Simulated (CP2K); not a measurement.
Consider propane at its PBE geometry (Å).

```xyz
11

C     1.1405    0.5165   -0.3225
C     0.1319   -0.6047   -0.0592
C    -1.2379   -0.0712    0.3669
H     2.1199    0.1221   -0.6277
H     0.7863    1.1861   -1.1204
H     1.2926    1.1296    0.5781
H     0.5240   -1.2788    0.7185
H     0.0219   -1.2217   -0.9650
H    -1.9547   -0.8831    0.5524
H    -1.1597    0.5243    1.2886
H    -1.6649    0.5809   -0.4098
```

Method: CP2K XAS_TDP, all-electron GAPW, PBEh(45%), aug-cc-pVDZ, TDA, GW2X-corrected core level, no relativity.

**Question.** Predict the bright core excitations at the C K edge.

Leading lines: C1 290.59 eV and C2 289.86 eV. The leading line of an atom is its first one with 35 % of the strongest within 2.5 eV of its lowest line over the strength cut. Core ionisation energies at this level: C1 291.80 and C2 291.82 eV.

The first six lines of each atom computed with a strength over 0.0015:

| atom | energy (eV) | states | strength, one atom | above the computed threshold |
| --- | --- | --- | --- | --- |
| C1 (bonded to C and 3 H), 2 alike | 289.84 | 1 | 0.0057 |  |
|  | 290.59 | 1 | 0.0165 |  |
|  | 290.61 | 1 | 0.0162 |  |
|  | 291.48 | 1 | 0.0043 |  |
|  | 291.72 | 1 | 0.0057 |  |
|  | 291.88 | 1 | 0.0018 | yes |
| C2 (bonded to 2 C and 2 H) | 289.86 | 1 | 0.0089 |  |
|  | 290.50 | 1 | 0.0178 |  |
|  | 290.91 | 1 | 0.0026 |  |
|  | 291.75 | 1 | 0.0048 |  |
|  | 291.93 | 1 | 0.0042 | yes |
|  | 292.77 | 1 | 0.0046 | yes |

Lines are vertical, at one geometry, with no vibrational structure. GW2X ionisation energies and lines can be off by 1 to 2 eV either way, and a good line position may hide errors that cancel. These values hold no scalar relativity, about 0.1 eV for C 1s. Rydberg lines, and the discretised continuum above threshold, depend on the basis and the box.

Cost of the run (CP2K, core-level spectrum, PBEh(45%), all-electron, C3H8, 11 atoms, basis aug-cc-pVDZ): 19 s of wall time on 2 threads of Arm Neoverse V1, shared host.

[Banner, clock and machine lines of the logs are left out without a mark of their own.]

[Logs are printed without paths, hosts, clocks, repeated set-up lines and the standing remarks that a program may print on its own settings, such as how far it seeks lower states.]

[Hosts, paths, dates, database ids (printed as entryN), source tags and the programs' standing remarks are cut or masked in the printed files.]
